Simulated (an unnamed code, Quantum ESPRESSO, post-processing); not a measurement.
# Charging 1T-HgF2, 1 layer, part 3 of 5

How does the Fermi level of 1T-HgF2, 1 layer move as charge is added against a counter-electrode?

Quantum ESPRESSO 7.5; plane-wave DFT, PBE, GBRV ultrasoft pseudopotentials; geometry by the unnamed code with PAW datasets.

So far. Step 3 (Ground state: charge -0.0171 e): Gauss's law asks for a slope of 180.95 q/A = -0.263 eV/Å in the gap; the run gives -0.263. Step 4 (Self-consistent run: charge -0.0086 e): The electrode's potential over the Fermi level goes from 4.858 to 5.650 eV, the far face's from 6.391 to 6.421 eV.

### 5. SCF with pw.x

File q2.in:

```
&control
  prefix = 'q2'
  outdir = './out'
  pseudo_dir = './pseudo'
  calculation = 'scf'
  tprnfor = .true.
/
&system
  ibrav = 0
  nat = 3
  ntyp = 2
  ecutwfc = 40
  ecutrho = 200
  occupations = 'smearing'
  smearing = 'fd'
  degauss = 0.004
  assume_isolated = 'esm'
  esm_bc = 'bc3'
  tot_charge = 0.0
/
&electrons
  conv_thr = 1e-08
  mixing_beta = 0.4
  electron_maxstep = 120
  mixing_mode = 'local-TF'
  startingpot = 'file'
/
ATOMIC_SPECIES
  F   18.9984  f_pbe_v1.4.uspp.F.UPF
  Hg  200.5920  hg_pbe_v1.uspp.F.UPF
CELL_PARAMETERS angstrom
  3.68829053189451 -0.00000000000000 0.00000000000000
  -1.84414526594725 3.19415329715826 -0.00000000000000
  0.00000000000000 -0.00000000000000 18.19257585780000
ATOMIC_POSITIONS crystal
  F   0.666666666667 0.333333333333 0.055008105646
  Hg  -0.000000000000 0.000000000000 0.109934646083
  F   0.333333333333 0.666666666667 0.164861803446
K_POINTS automatic
  42 42 1 0 0 0
```

Run with:

```bash
cp -r out/q1.save out/q2.save
OMP_NUM_THREADS=1 mpirun -n 4 pw.x -nk 4 -in q2.in > q2.out
```

The log of the run:

```text
[banner, memory and clock lines left out]
Program PWSCF v.7.5 starts
[...]
Message from routine setup:
[...]
number of electrons       =        26.00
     number of Kohn-Sham states=           17
     kinetic-energy cutoff     =      40.0000  Ry
     charge density cutoff     =     200.0000  Ry
[...]
number of k points=   169  Fermi-Dirac smearing, width (Ry)=  0.0040
[...]
Dense  grid:    69155 G-vectors     FFT dimensions: (  32,  32, 160)
[...]
The initial density is read from file :
[...]
negative rho (up, down):  2.841E-04 0.000E+00
     Starting wfcs are   17 randomized atomic wfcs
[...]
negative rho (up, down):  2.398E-04 0.000E+00
[...]
estimated scf accuracy    <       0.00029664 Ry
[...]
negative rho (up, down):  2.091E-04 0.000E+00
[...]
estimated scf accuracy    <       0.00013153 Ry
[...]
negative rho (up, down):  1.928E-04 0.000E+00
[...]
estimated scf accuracy    <       0.00006614 Ry
[...]
negative rho (up, down):  1.906E-04 0.000E+00
[...]
estimated scf accuracy    <       0.00001559 Ry
[...]
negative rho (up, down):  1.825E-04 0.000E+00
[...]
estimated scf accuracy    <       0.00000501 Ry
[...]
negative rho (up, down):  1.798E-04 0.000E+00
[...]
estimated scf accuracy    <       0.00000181 Ry
[...]
negative rho (up, down):  1.827E-04 0.000E+00
[...]
estimated scf accuracy    <       0.00000051 Ry
[...]
negative rho (up, down):  2.108E-04 0.000E+00
[...]
estimated scf accuracy    <       0.00000046 Ry
[...]
negative rho (up, down):  2.420E-04 0.000E+00
[...]
estimated scf accuracy    <       0.00000024 Ry
[...]
negative rho (up, down):  2.553E-04 0.000E+00
[...]
estimated scf accuracy    <       0.00000008 Ry
[...]
negative rho (up, down):  2.791E-04 0.000E+00
[...]
estimated scf accuracy    <       0.00000002 Ry
[...]
negative rho (up, down):  2.806E-04 0.000E+00
[...]
estimated scf accuracy    <       0.00000002 Ry
[...]
negative rho (up, down):  2.867E-04 0.000E+00
[...]
the Fermi energy is    -7.1994 ev
!    total energy              =    -204.98819536 Ry
     estimated scf accuracy    <          3.4E-09 Ry
     smearing contrib. (-TS)   =      -0.00000000 Ry
     internal energy E=F+TS    =    -204.98819536 Ry
[...]
one-electron contribution =   -5100.75802320 Ry
     hartree contribution      =    2559.29777867 Ry
     xc contribution           =     -57.71145907 Ry
     ewald contribution        =    2394.18350825 Ry
     convergence has been achieved in  13 iterations
     negative rho (up, down):  2.867E-04 0.000E+00
[...]
Total force =     0.001034     Total SCF correction =     0.000033
[...]
```

Numbers from this step:

```
Fermi energy                                                   : -7.199 eV
vacuum line at the lower end of the cell, over the Fermi level : 7.199 eV
slope of the potential above                                   : -3.26e-6 eV/Å
vacuum line at the upper end of the cell, over the Fermi level : 7.199 eV
```

The run needed 13 iterations to bring the estimated error under 1e-08 Ry.

The electrode's potential over the Fermi level goes from 5.650 to 7.199 eV, the far face's from 6.421 to 7.199 eV. The neutral sheet has a gap, in which the smearing places the Fermi level.

### 6. Self-consistent run: charge 0.0086 e

q3.in, as its differences from the input of step 5:

```diff
@@ -1,3 +1,3 @@
 &control
-  prefix = 'q2'
+  prefix = 'q3'
   outdir = './out'
@@ -18,3 +18,3 @@
   esm_bc = 'bc3'
-  tot_charge = 0.0
+  tot_charge = 0.0086
 /
```

Run with:

```bash
cp -r out/q2.save out/q3.save
OMP_NUM_THREADS=1 mpirun -n 4 pw.x -nk 4 -in q3.in > q3.out
```

The log of the run:

```text
[banner, memory and clock lines left out]
Program PWSCF v.7.5 starts
[...]
Message from routine setup:
[...]
number of electrons       =        25.99
     number of Kohn-Sham states=           17
     kinetic-energy cutoff     =      40.0000  Ry
     charge density cutoff     =     200.0000  Ry
[...]
number of k points=   169  Fermi-Dirac smearing, width (Ry)=  0.0040
[...]
Dense  grid:    69155 G-vectors     FFT dimensions: (  32,  32, 160)
[...]
The initial density is read from file :
[...]
negative rho (up, down):  2.866E-04 0.000E+00
     Starting wfcs are   17 randomized atomic wfcs
[...]
negative rho (up, down):  2.576E-04 0.000E+00
[...]
estimated scf accuracy    <       0.00027578 Ry
[...]
negative rho (up, down):  2.364E-04 0.000E+00
[...]
estimated scf accuracy    <       0.00012850 Ry
[...]
negative rho (up, down):  2.301E-04 0.000E+00
[...]
estimated scf accuracy    <       0.00006568 Ry
[...]
negative rho (up, down):  2.181E-04 0.000E+00
[...]
estimated scf accuracy    <       0.00001474 Ry
[...]
negative rho (up, down):  2.021E-04 0.000E+00
[...]
estimated scf accuracy    <       0.00000430 Ry
[...]
negative rho (up, down):  1.981E-04 0.000E+00
[...]
estimated scf accuracy    <       0.00000155 Ry
[...]
negative rho (up, down):  2.004E-04 0.000E+00
[...]
estimated scf accuracy    <       0.00000049 Ry
[...]
negative rho (up, down):  2.255E-04 0.000E+00
[...]
estimated scf accuracy    <       0.00000033 Ry
[...]
negative rho (up, down):  2.441E-04 0.000E+00
[...]
estimated scf accuracy    <       0.00000020 Ry
[...]
negative rho (up, down):  2.605E-04 0.000E+00
[...]
estimated scf accuracy    <       0.00000009 Ry
[...]
negative rho (up, down):  2.802E-04 0.000E+00
[...]
estimated scf accuracy    <       0.00000002 Ry
[...]
negative rho (up, down):  2.799E-04 0.000E+00
[...]
estimated scf accuracy    <       0.00000002 Ry
[...]
negative rho (up, down):  2.888E-04 0.000E+00
[...]
the Fermi energy is    -8.7526 ev
!    total energy              =    -204.98293890 Ry
     estimated scf accuracy    <          9.5E-09 Ry
     smearing contrib. (-TS)   =      -0.00018312 Ry
     internal energy E=F+TS    =    -204.98275578 Ry
[...]
one-electron contribution =   -5099.29654698 Ry
     hartree contribution      =    2557.83408551 Ry
     xc contribution           =     -57.70380256 Ry
     ewald contribution        =    2394.18350825 Ry
     convergence has been achieved in  13 iterations
     negative rho (up, down):  2.888E-04 0.000E+00
[...]
Total force =     0.001738     Total SCF correction =     0.000722
[...]
```

Numbers from this step:

```
Fermi energy                                                   : -8.753 eV
vacuum line at the lower end of the cell, over the Fermi level : 7.978 eV
slope of the potential above                                   : 0.1320 eV/Å
vacuum line at the upper end of the cell, over the Fermi level : 8.753 eV
```

The electrode's potential over the Fermi level goes from 7.199 to 8.753 eV, the far face's from 7.199 to 7.978 eV. The neutral sheet has a gap, in which the smearing places the Fermi level.

### 7. SCF with pw.x: charge 0.0171 e

q4.in, as its differences from the input of step 6:

```diff
@@ -1,3 +1,3 @@
 &control
-  prefix = 'q3'
+  prefix = 'q4'
   outdir = './out'
@@ -18,3 +18,3 @@
   esm_bc = 'bc3'
-  tot_charge = 0.0086
+  tot_charge = 0.0171
 /
```

Run with:

```bash
cp -r out/q3.save out/q4.save
OMP_NUM_THREADS=1 mpirun -n 4 pw.x -nk 4 -in q4.in > q4.out
```

The log of the run:

```text
[banner, memory and clock lines left out]
Program PWSCF v.7.5 starts
[...]
Message from routine setup:
[...]
number of electrons       =        25.98
     number of Kohn-Sham states=           17
     kinetic-energy cutoff     =      40.0000  Ry
     charge density cutoff     =     200.0000  Ry
[...]
number of k points=   169  Fermi-Dirac smearing, width (Ry)=  0.0040
[...]
Dense  grid:    69155 G-vectors     FFT dimensions: (  32,  32, 160)
[...]
The initial density is read from file :
[...]
negative rho (up, down):  2.887E-04 0.000E+00
     Starting wfcs are   17 randomized atomic wfcs
[...]
negative rho (up, down):  2.583E-04 0.000E+00
[...]
estimated scf accuracy    <       0.00027262 Ry
[...]
negative rho (up, down):  2.344E-04 0.000E+00
[...]
estimated scf accuracy    <       0.00012722 Ry
[...]
negative rho (up, down):  2.260E-04 0.000E+00
[...]
estimated scf accuracy    <       0.00006432 Ry
[...]
negative rho (up, down):  2.244E-04 0.000E+00
[...]
estimated scf accuracy    <       0.00001358 Ry
[...]
negative rho (up, down):  2.098E-04 0.000E+00
[...]
estimated scf accuracy    <       0.00000417 Ry
[...]
negative rho (up, down):  2.054E-04 0.000E+00
[...]
estimated scf accuracy    <       0.00000160 Ry
[...]
negative rho (up, down):  2.055E-04 0.000E+00
[...]
estimated scf accuracy    <       0.00000060 Ry
[...]
negative rho (up, down):  2.282E-04 0.000E+00
[...]
estimated scf accuracy    <       0.00000025 Ry
[...]
negative rho (up, down):  2.434E-04 0.000E+00
[...]
estimated scf accuracy    <       0.00000018 Ry
[...]
negative rho (up, down):  2.631E-04 0.000E+00
[...]
estimated scf accuracy    <       0.00000007 Ry
[...]
negative rho (up, down):  2.765E-04 0.000E+00
[...]
estimated scf accuracy    <       0.00000004 Ry
[...]
negative rho (up, down):  2.908E-04 0.000E+00
[...]
the Fermi energy is    -9.5492 ev
!    total energy              =    -204.97722005 Ry
     estimated scf accuracy    <          7.7E-09 Ry
     smearing contrib. (-TS)   =      -0.00031798 Ry
     internal energy E=F+TS    =    -204.97690207 Ry
[...]
one-electron contribution =   -5097.85258548 Ry
     hartree contribution      =    2556.38840717 Ry
     xc contribution           =     -57.69623200 Ry
     ewald contribution        =    2394.18350825 Ry
     convergence has been achieved in  12 iterations
     negative rho (up, down):  2.908E-04 0.000E+00
[...]
Total force =     0.003813     Total SCF correction =     0.000517
[...]
```

Numbers from this step:

* Fermi energy: -9.549 eV
* vacuum line at the lower end of the cell, over the Fermi level: 8.009 eV
* slope of the potential above: 0.2625 eV/Å
* vacuum line at the upper end of the cell, over the Fermi level: 9.549 eV

The electrode's potential over the Fermi level goes from 8.753 to 9.549 eV, the far face's from 7.978 to 8.009 eV.

### 8. SCF with pw.x: charge 0.0343 e

q5.in, as its differences from the input of step 7:

```diff
@@ -1,3 +1,3 @@
 &control
-  prefix = 'q4'
+  prefix = 'q5'
   outdir = './out'
@@ -18,3 +18,3 @@
   esm_bc = 'bc3'
-  tot_charge = 0.0171
+  tot_charge = 0.0343
 /
```

Run with:

```bash
cp -r out/q4.save out/q5.save
OMP_NUM_THREADS=1 mpirun -n 4 pw.x -nk 4 -in q5.in > q5.out
```

The log of the run:

```text
[banner, memory and clock lines left out]
Program PWSCF v.7.5 starts
[...]
Message from routine setup:
[...]
number of electrons       =        25.97
     number of Kohn-Sham states=           17
     kinetic-energy cutoff     =      40.0000  Ry
     charge density cutoff     =     200.0000  Ry
[...]
number of k points=   169  Fermi-Dirac smearing, width (Ry)=  0.0040
[...]
Dense  grid:    69155 G-vectors     FFT dimensions: (  32,  32, 160)
[...]
The initial density is read from file :
[...]
negative rho (up, down):  2.907E-04 0.000E+00
     Starting wfcs are   17 randomized atomic wfcs
[...]
negative rho (up, down):  2.401E-04 0.000E+00
[...]
estimated scf accuracy    <       0.00112271 Ry
[...]
negative rho (up, down):  2.459E-04 0.000E+00
[...]
estimated scf accuracy    <       0.00053216 Ry
[...]
negative rho (up, down):  3.139E-04 0.000E+00
[...]
estimated scf accuracy    <       0.00017649 Ry
[...]
negative rho (up, down):  3.022E-04 0.000E+00
[...]
estimated scf accuracy    <       0.00004255 Ry
[...]
negative rho (up, down):  1.946E-04 0.000E+00
[...]
estimated scf accuracy    <       0.00001513 Ry
[...]
negative rho (up, down):  1.727E-04 0.000E+00
[...]
estimated scf accuracy    <       0.00000989 Ry
[...]
negative rho (up, down):  1.548E-04 0.000E+00
[...]
estimated scf accuracy    <       0.00000396 Ry
[...]
negative rho (up, down):  1.609E-04 0.000E+00
[...]
estimated scf accuracy    <       0.00000093 Ry
[...]
negative rho (up, down):  1.928E-04 0.000E+00
[...]
estimated scf accuracy    <       0.00000055 Ry
[...]
negative rho (up, down):  2.406E-04 0.000E+00
[...]
estimated scf accuracy    <       0.00000029 Ry
[...]
negative rho (up, down):  2.705E-04 0.000E+00
[...]
estimated scf accuracy    <       0.00000008 Ry
[...]
negative rho (up, down):  2.746E-04 0.000E+00
[...]
estimated scf accuracy    <       0.00000003 Ry
[...]
negative rho (up, down):  2.891E-04 0.000E+00
[...]
estimated scf accuracy    <       0.00000002 Ry
[...]
negative rho (up, down):  2.949E-04 0.000E+00
[...]
the Fermi energy is   -11.1244 ev
!    total energy              =    -204.96414965 Ry
     estimated scf accuracy    <          3.6E-09 Ry
     smearing contrib. (-TS)   =      -0.00054585 Ry
     internal energy E=F+TS    =    -204.96360380 Ry
[...]
one-electron contribution =   -5094.92779582 Ry
     hartree contribution      =    2553.46131819 Ry
     xc contribution           =     -57.68063442 Ry
     ewald contribution        =    2394.18350825 Ry
     convergence has been achieved in  14 iterations
     negative rho (up, down):  2.949E-04 0.000E+00
[...]
Total force =     0.008273     Total SCF correction =     0.000275
[...]
```

This step gave:

```
Fermi energy                                                   : -11.12 eV
vacuum line at the lower end of the cell, over the Fermi level : 8.038 eV
slope of the potential above                                   : 0.5265 eV/Å
vacuum line at the upper end of the cell, over the Fermi level : 11.12 eV
```

The electrode's potential over the Fermi level goes from 9.549 to 11.124 eV, the far face's from 8.009 to 8.038 eV.

Gauss's law asks for a slope of 180.95 q/A = 0.527 eV/Å in the gap; the run gives 0.527.

Each curve counts from the Fermi level of its own run.

The runs together. Table of potential energy by z:

```tsv
z (Å)	potential at -0.0171 e (eV)	potential at -0.0086 e (eV)	potential at 0 e (eV)	potential at 0.0086 e (eV)	potential at 0.0171 e (eV)	potential at 0.0343 e (eV)
-9	6.39	6.42	7.20	7.98	8.01	8.04
-8	6.39	6.42	7.20	7.98	8.01	8.04
-7	6.39	6.42	7.20	7.98	8.01	8.04
-6	6.39	6.42	7.20	7.98	8.01	8.04
-5	6.39	6.42	7.20	7.98	8.01	8.04
-4	6.39	6.42	7.20	7.98	8.01	8.04
-3	6.39	6.42	7.20	7.98	8.01	8.04
-2	6.39	6.42	7.20	7.98	8.01	8.04
-1	6.38	6.41	7.19	7.97	8.00	8.03
0	6.02	6.05	6.83	7.61	7.64	7.67
1	-3.67	-3.63	-2.85	-2.07	-2.04	-2.01
2	-7.36	-7.32	-6.53	-5.75	-5.71	-5.67
3	-3.69	-3.63	-2.82	-2.01	-1.95	-1.87
4	5.80	5.94	6.83	7.71	7.85	8.10
5	5.92	6.18	7.19	8.20	8.47	8.96
6	5.67	6.06	7.20	8.34	8.74	9.49
7	5.41	5.93	7.20	8.48	9.00	10.0
8	5.15	5.79	7.20	8.61	9.26	10.5
```

### 9. Potential against charge, and the capacitance

The electrode's potential less the Fermi level by charge of the slab:

```tsv
charge of the slab (1e13 e/cm²)	electrode's potential less the Fermi level (eV)
-1.45	4.86
-0.73	5.65
0.00	7.20
0.73	8.75
1.45	9.55
2.91	11.1
```

Slopes between neighbouring charges; a slope that includes zero charge spans the gap. The differential capacitance by charge of the slab:

```tsv
charge of the slab (1e13 e/cm²)	differential capacitance (μF/cm²)
-1.09	1.46
-0.36	0.755
0.36	0.753
1.09	1.45
2.18	1.49
```

(Part 3 of 5 ends here.)

[Logs are printed without paths, hosts, clocks, repeated set-up lines and the standing remarks that a program may print on its own settings, such as how far it seeks lower states.]

[Hosts, paths, dates, database ids (printed as entryN), source tags and the programs' standing remarks are cut or masked in the printed files.]

[Maps of the electrostatic potential energy from the unnamed code leave out the sawtooth potential of an applied field or a dipole correction, so their vacuum need not be flat; planar profiles and work functions include it.]
